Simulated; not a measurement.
## 1T-HfS2 of n layers: modes against thickness

Aim: how do the zone-centre modes of 1T-HfS2 of n layers change with n?

Method: DFT PBE+D3(BJ), scalar-relativistic, plane waves, PAW; PAW set soft_1.

### Step 1. Starting point

The cell holds 3 atoms: 1 Hf and 2 S. Cell: a = 3.630 Å, b = 3.630 Å, c = 29.600 Å, α = 90.0°, β = 90.0°, γ = 120.0°. Vacuum lies along c. The height across the vacuum is the one that the program set for its solve, not the one typed.

### Step 2. First relaxation: n = 1

The cell for n = 1 and its atoms are relaxed. The program lengthens the typed cell of 18.9 Å along the normal to 29.6 Å, as its cut-off of the electrostatics needs, and moves no atom.

Input file input.yaml:

```yaml
crystal:
  lattice:
    - [3.63, 0.0, 0.0]
    - [-1.815, 3.14367, 0.0]
    - [0.0, 0.0, 18.9]
  atoms:
    - { symbol: Hf, position: [0.0, 0.0, 0.5] }
    - { symbol: S, position: [0.333333, 0.666667, 0.57672] }
    - { symbol: S, position: [0.666667, 0.333333, 0.42328] }
  periodic: [true, true, false]
kpoints:
  mp_grid: { grid: [9, 9, 1] }
hamiltonian:
  xc: pbe
  dispersion: d3bj
  pseudopotentials: { kind: paw, paw: { folder: soft_1 } }
scf:
  occupations: { method: gaussian, width: 0.02 }
output:
  forces: true
  stress: true
  eigenvalues: true
relax:
  adjacent_minimum: "off"
  f_tol: 0.004
  max_steps: 80
  cell: { stress_2d_tol: 0.01 }
```

The run is started by

```sh
dft run input.yaml --threads 8 --pin off --max-ram 20480MiB --backend cpu --events-out ev --progress --plain --runs-dir out
```

Numbers of over 12 decimals in the logs are rounded to 6 here.

The log of the run:

```text
[...]
F+E_penalty+E_count = -17531.72683293 eV   max|allowed force component| = 5.867e-5 eV/Å   (the final SCF, on the basis selected at the relaxed cell)
  cell:  # Å, volume = 335.6019 Å³
    - [3.618269, 0, 0]
    - [-1.809134, 3.133513, 0]
    - [0, 0, 29.600032]
  atoms:
    - { symbol: Hf, position: [0, 0, 0.319256] }
    - { symbol: S, position: [0.333333, 0.666667, 0.368427] }
    - { symbol: S, position: [0.666667, 0.333333, 0.270086] }
[key lines of the parts left out:]
SCF converged after 10 iterations
Free energy (F): -17531.726833 eV
Fermi energy:    -5.721306 eV
P = ½ c Tr σ = -0.0017 N/m
```

Wall time 6.1 s (8 threads of Arm Neoverse V1, shared host); peak memory 0.8 GiB; 39 s of CPU time.

Step by step:

```
step  energy less that of the first step (eV)  largest force component (eV/Å)  volume (Å³)
   1                                   0.0000                          0.0021       337.78
   2                                  -0.0008                          0.0279       335.43
   3                                  -0.0006                          0.0551       335.22
   4                                  -0.0008                          0.0001       335.60
  5*                                  -0.0007                          0.0001       335.60
```

Relaxation steps marked * repeat the geometry before them on a plane-wave basis chosen anew for their cell, so energy and pressure can jump there. Relaxation step 3 was tried and not accepted.

The run keeps the 12 symmetry operations that it works with, so distortions that break them were not tested.

```
cell as run  before  after  change
      a (Å)   3.630  3.618  -0.3 %
      b (Å)   3.630  3.618  -0.3 %
```

The relaxed structure:

```
Hf S
1.0
     3.61827    0.00000    0.00000
    -1.80913    3.13351    0.00000
     0.00000    0.00000   29.60003
Hf S
1 2
Direct
  0.00000 0.00000 0.31926
  0.33333 0.66667 0.36843
  0.66667 0.33333 0.27009
```

Numbers from this step:

| Quantity | Value |
| --- | --- |
| gap on the k-mesh | 1.230 eV |

The relaxation ends with a first cell vector of 3.618 Å.

### Step 3. Relaxation of a member: n = 1

The relaxation for n = 1 is finished with tight tolerances.

input.yaml, the sections that differ from step 2:

```yaml
crystal:
  lattice:
    - [3.6182687163, 0.0, 0.0]
    - [-1.8091343582, 3.133512626, 0.0]
    - [0.0, 0.0, 29.600032]
  atoms:
    - { symbol: Hf, position: [0.0, 0.0, 0.3192564116] }
    - { symbol: S, position: [0.3333333333, 0.6666666667, 0.3684270214] }
    - { symbol: S, position: [0.6666666667, 0.3333333333, 0.2700858018] }
  periodic: [true, true, false]
scf:
  occupations: { method: fixed }
relax:
  adjacent_minimum: "off"
  f_tol: 0.001
  max_steps: 60
  cell: { stress_2d_tol: 0.002 }
# kpoints, hamiltonian, output: as in step 2
```

The log of the run:

```text
[...]
Crystal: 3 atoms, lattice volume = 335.602 Å³
Basis set: ecut = 420 eV, 6447 PW (Γ), exchange–correlation on 50×50×400 points (8 copies of the dense FFT grid, shifted against one another)
Bands: 23, of which v1, the nominal top of the filled ones, is band 19 counted from 1 (18 counted from 0)
Symmetry: 12 space group operations
[...]
k-points: 12 of 81
[...]
--- Relaxed structure (1 steps of the walk, 1 accepted, 1 SCFs on fresh bases) ---
[...]
cell:  # Å, volume = 335.6019 Å³
    - [3.618269, 2.8867453860825392e-11, 0.0]
    - [-1.809134, 3.133513, 0.0]
    - [0.0, 0.0, 29.600032]
  atoms:
    - { symbol: Hf, position: [0.0, 0.0, 0.3192564116] }
    - { symbol: S, position: [0.333333, 0.666667, 0.368427] }
    - { symbol: S, position: [0.666667, 0.333333, 0.270086] }
[key lines of the parts left out:]
SCF converged after 13 iterations
Free energy (F): -17531.726833 eV
Fermi energy:    -6.336308 eV
P = ½ c Tr σ = -0.0017 N/m
```

Elapsed: 3.1 s, on 8 threads; peak memory 0.79 GiB; 21 s of CPU time.

Little changed from the start: no atom moved by 0.005 Å and no cell edge by 0.1 %.

The largest force component left is 0.059 meV/Å.

### Step 4. Zone-centre modes of the member: n = 1

The force constants come from the linear response of the density to a displacement.

The zone-centre modes follow for n = 1.

Edit input.yaml of step 3 so:

```diff
@@ -19,9 +19,4 @@
 output:
-  forces: true
-  stress: true
   eigenvalues: true
-relax:
-  adjacent_minimum: "off"
-  f_tol: 0.001
-  max_steps: 60
-  cell: { stress_2d_tol: 0.002 }
+phonons:
+  method: dfpt
```

The log of the run:

```text
Warning: crystal.symmetry: narrowed to the stabiliser of the run's FFT grids — unitary ops 12 → 6. A phonons.method: dfpt run fills in the rows of the dynamical matrix that it does not solve by its symmetry operations, which is exact only for operations that map its FFT grids onto themselves: filled in by any other, the frequencies could depend on the order in which like atoms are typed, or, by more than the grids' own error, on where the crystal sits among the grids' points. Excluded: 6 operations. The run can therefore solve more perturbations, solve them on more k-points, or both, and cost more. [rest of the remark cut]
[...]
Crystal: 3 atoms, lattice volume = 335.602 Å³
Basis set: ecut = 420 eV, 6447 PW (Γ), exchange–correlation on 50×50×400 points (8 copies of the dense FFT grid, shifted against one another)
Bands: 23, of which v1, the nominal top of the filled ones, is band 19 counted from 1 (18 counted from 0)
Symmetry: 12 space group operations
k-points: 25 of 81 (irreducible under 2 space group operations, time reversal used)
[...]
SCF iter   1: F=—  HF=-17532.619617 eV  |F-HF|=—  |Δ(HF+E_count)|=         —  Δρ=2.36e-2  dr2=3.02e0  ethr=3.10e-3  ⟨swp⟩=7.4  Hψ=3337  notcnv=0  defer=44
[...]
SCF iter  12: F=-17531.726833 eV  HF=-17531.726833 eV  |F-HF|=7.28e-12  |Δ(HF+E_count)|=  1.82e-11  Δρ=1.05e-7  dr2=3.31e-11  ethr=1.00e-12  ⟨swp⟩=21.0  Hψ=6403  notcnv=0
SCF 1 converged in 12 iterations: F = -17531.726833 eV  dr2 = 3.31e-11
[...]
DFPT response loops at Γ: preconditioner auto → none (the input reference at scf.mixing.eps_inf says where Resta's filter doesn't serve); β = 0.50; Broyden in place of MSR1
SCF converged after 12 iterations
Free energy (F): -17531.726833 eV
[...]
Internal energy: -17531.726833 eV  (E = F + TS)
E sigma→0 (E₀):  -17531.726833 eV
Fermi energy:    -6.336306 eV
[...]
--- Band table (eV; the first three rows and the last of 25) ---
  k-point 0: bands = [... 15 lower, -8.9560, -7.2630, -6.3363, -6.3363, -4.2803, -4.2803, -3.5761, -1.0298]
  k-point 1: bands = [... 15 lower, -8.8834, -7.1727, -6.9950, -6.6637, -4.2886, -3.8637, -3.3052, -1.2601]
  k-point 2: bands = [... 15 lower, -8.7410, -8.5096, -7.1493, -6.8571, -4.6089, -3.1529, -2.8000, -1.4145]
  k-point 24: bands = [... 15 lower, -8.9014, -8.6092, -8.3872, -7.3507, -3.7975, -3.4343, -2.0972, -1.1707]
--- Phonons (Γ-DFPT): 6 representative perturbations + reference, on 25 of 81 k-points (Σ response iterations 27) ---
  ASR residual: 8.003e-5 → 0.000e0 eV/Å²; symmetrization residual: 5.087e-6 eV/Å²
  The last average, over the group as it would stand without the narrowing to the FFT grids, took up to 5.889e-7 eV/Å² of the zone centre's force constants
  pairwise dispersion correction: d3bj (s6 = 1.0, s8 = 0.7875, a1 = 0.4289, a2_bohr = 4.4407), with the weights of each atom's references fixed at the reference crystal's, and the forces and stress that the weights' published response gives there kept as a pressure on the atom's counted neighbours (hamiltonian.dispersion)
  ASR residual per site (eV/Å²): 6.47e-6 8.00e-5 7.29e-5
  Γ frequencies (cm⁻¹): 0.00 0.00 0.00 146.33 146.33 252.95 252.95 320.25 320.59
  non-analytic LO–TO correction: not included (Born effective charges unavailable; polar crystals: no LO–TO splitting at Γ)
```

It took 23 s on 8 threads; peak memory 1.3 GiB; 2.7 min of CPU time.

The column dr2 measures how far the density is from self-consistency, as an energy; F and HF (Harris–Foulkes) agree once it is small.

This step gave:

- sum-rule residual before enforcement: 8.00e-5 eV/Å²
- point group: -3m
- highest mode at the zone centre of this cell (no LO-TO term): 320.6 cm⁻¹
- lowest mode at the zone centre of this cell, translations apart: 146.3 cm⁻¹

Without the LO-TO term. Patterns of degenerate modes are one choice out of their space. The modes at Γ (shares of kinetic energy by element, %):

```
mode  frequency (cm⁻¹)  symmetry  Hf %  S %
   1               0.0  acoustic    74   26
   2               0.0  acoustic    74   26
   3               0.0  acoustic    74   26
   4             146.3        Eu    26   74
   5             146.3        Eu    26   74
   6             252.9        Eg     0  100
   7             252.9        Eg     0  100
   8             320.2       A2u    26   74
   9             320.6       A1g     0  100
```

Displacements in mode 5 (146.3 cm⁻¹), the largest set to 1:
```
Hf1 -0.36 -0.25  0.00
S2   1.00  0.68  0.00
S3   1.00  0.68  0.00
```

Displacements in mode 9 (320.6 cm⁻¹), the largest set to 1:
```
Hf1  0.00  0.00  0.00
S2   0.00  0.00  1.00
S3   0.00  0.00 -1.00
```

With the three translations set apart, the lowest mode of the cell is real, 146 cm⁻¹, and the highest lies at 320.6 cm⁻¹.

### Step 5. First relaxation: n = 3

The cell for n = 3 and its atoms are relaxed. The program lengthens the typed cell of 30.6 Å along the normal to 53.0 Å, as its cut-off of the electrostatics needs, and moves no atom.

System of this step: HfS2. The cell holds 9 atoms: 3 Hf and 6 S. Its edges and angles: a = 3.630 Å, b = 3.630 Å, c = 53.000 Å, α = 90.0°, β = 90.0°, γ = 120.0°. Vacuum lies along c.

Input file input.yaml:

```yaml
crystal:
  lattice:
    - [3.63, 0.0, 0.0]
    - [-1.815, 3.14367, 0.0]
    - [0.0, 0.0, 30.6]
  atoms:
    - { symbol: Hf, position: [0.0, 0.0, 0.308824] }
    - { symbol: S, position: [0.333333, 0.666667, 0.356209] }
    - { symbol: S, position: [0.666667, 0.333333, 0.261438] }
    - { symbol: Hf, position: [0.0, 0.0, 0.5] }
    - { symbol: S, position: [0.333333, 0.666667, 0.547386] }
    - { symbol: S, position: [0.666667, 0.333333, 0.452614] }
    - { symbol: Hf, position: [0.0, 0.0, 0.691176] }
    - { symbol: S, position: [0.333333, 0.666667, 0.738562] }
    - { symbol: S, position: [0.666667, 0.333333, 0.643791] }
  periodic: [true, true, false]
kpoints:
  mp_grid: { grid: [9, 9, 1] }
hamiltonian:
  xc: pbe
  dispersion: d3bj
  pseudopotentials: { kind: paw, paw: { folder: soft_1 } }
scf:
  occupations: { method: gaussian, width: 0.02 }
output:
  forces: true
  stress: true
  eigenvalues: true
relax:
  adjacent_minimum: "off"
  f_tol: 0.004
  max_steps: 80
  cell: { stress_2d_tol: 0.01 }
```

The log of the run:

```text
[...]
Crystal: 9 atoms, lattice volume = 604.811 Å³
Basis set: ecut = 420 eV, 11661 PW (Γ), exchange–correlation on 50×50×720 points (8 copies of the dense FFT grid, shifted against one another)
Bands: 69, of which v1, the nominal top of the filled ones, is band 57 counted from 1 (56 counted from 0)
Symmetry: 12 space group operations
[...]
- { symbol: S, position: [0.333333, 0.666667, 0.207112] }
    - { symbol: S, position: [0.666667, 0.333333, 0.152135] }
    - { symbol: Hf, position: [0, 0, 0.288679] }
    - { symbol: S, position: [0.333333, 0.666667, 0.316126] }
    - { symbol: S, position: [0.666667, 0.333333, 0.261233] }
    - { symbol: Hf, position: [-2.9512675180263225e-18, -8.432192908646652e-19, 0.397705] }
    - { symbol: S, position: [0.333333, 0.666667, 0.425224] }
    - { symbol: S, position: [0.666667, 0.333333, 0.370247] }
[key lines of the parts left out:]
SCF converged after 9 iterations
Free energy (F): -52595.721630 eV
Fermi energy:    -5.750835 eV
P = ½ c Tr σ = 0.0042 N/m
```

Run time: 34 s. Hardware: 8 threads; peak memory 2.1 GiB; 4.3 min of CPU time.

The steps of the relaxation:

```
step  energy less that of the first step (eV)  largest force component (eV/Å)  volume (Å³)
   1                                   0.0000                          0.0360       604.81
   2                                  -0.0017                          0.1134       593.10
   3                                  -0.0086                          0.0728       597.33
   4                                  -0.0097                          0.0067       598.22
   5                                  -0.0097                          0.0010       598.26
  6*                                  -0.0093                          0.0011       598.26
```

Relaxation steps marked * repeat the geometry before them on a plane-wave basis chosen anew for their cell, so energy and pressure can jump there.

The run keeps the 12 symmetry operations that it works with, so distortions that break them were not tested.

```
cell as run  before  after  change
      a (Å)   3.630  3.610  -0.5 %
      b (Å)   3.630  3.610  -0.5 %
```

The atoms that moved most (Å, along periodic axes as changes of fractional coordinates times the final cell, across vacuum about the mean position):

```
atom     dx     dy      dz  length
  S2  0.000  0.000   0.077   0.077
  S9  0.000  0.000  -0.077   0.077
 Hf7  0.000  0.000  -0.072   0.072
 Hf1  0.000  0.000   0.072   0.072
  S8  0.000  0.000  -0.063   0.063
  S3  0.000  0.000   0.063   0.063
```

This step gave:

```
gap on the k-mesh : 1.115 eV
```

The relaxation ends with a first cell vector of 3.610 Å.

[end of part 1 of 2]

[Logs are printed without paths, hosts, clocks, repeated set-up lines and the standing remarks that a program may print on its own settings, such as how far it seeks lower states.]

[Hosts, paths, dates, database ids (printed as entryN), source tags and the programs' standing remarks are cut or masked in the printed files.]
